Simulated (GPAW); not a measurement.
Records of electronic-structure calculations.

```xyz
18
Lattice="9.000 0.000 0.000 0.000 9.000 0.000 0.000 0.000 37.363" Properties=species:S:1:pos:R:3 subject="H2 in line between two Mo chains: relaxation, then transmission at several levels" method="GPAW LCAO, PAW setups; Landauer transmission from Green's functions with principal layers (ASE), zero bias (and 2 further levels or steps)" program="GPAW 26.7.0" settings_of_one_run="DZP basis, PBE, grid spacing 0.2 Å, smearing width 0.1 eV, energies (-2, 2, 0.025) eV, broadening 0.0001 eV, 1×1×2 SCF mesh, 10 k-points along the leads, period 11.25 Å, temperature 300 K, bias (0.1, 0.2, 0.5, 1, 1.5, 2) V" cost="7 runs, 42 min in all on 1 thread of Arm Neoverse V1, shared host (the runs of this entry)" notes="The leads kept an estimated spacing and the cell its length, so the junction may be under some tension or compression. The geometry comes from the orbital basis, which tends to overbind, and kept the symmetry of the start, so a structure of lower symmetry may lie lower. The run had no spin polarisation, so a magnetic state, which chains and small molecules with open shells often have, wasn’t tested. The currents use the zero-bias T(E) throughout, which holds only while the bias is small against the distance to the nearest feature." conductance="1.06 G₀" transmission_at_the_fermi_level_mean_of_the_spins="1.06"
Mo    4.500    4.500    1.125
Mo    4.500    4.500    3.375
Mo    4.500    4.500    5.625
Mo    4.500    4.500    7.875
Mo    4.500    4.500   10.125
Mo    4.500    4.500   12.375
Mo    4.500    4.500   14.625
Mo    4.500    4.500   16.614
H     4.500    4.500   18.271
H     4.500    4.500   19.092
Mo    4.500    4.500   20.748
Mo    4.500    4.500   22.738
Mo    4.500    4.500   24.988
Mo    4.500    4.500   27.238
Mo    4.500    4.500   29.488
Mo    4.500    4.500   31.738
Mo    4.500    4.500   33.988
Mo    4.500    4.500   36.238
```

[Logs are printed without paths, hosts, clocks, repeated set-up lines and the standing remarks that a program may print on its own settings, such as how far it seeks lower states.]

[Hosts, paths, dates, database ids (printed as entryN), source tags and the programs' standing remarks are cut or masked in the printed files.]
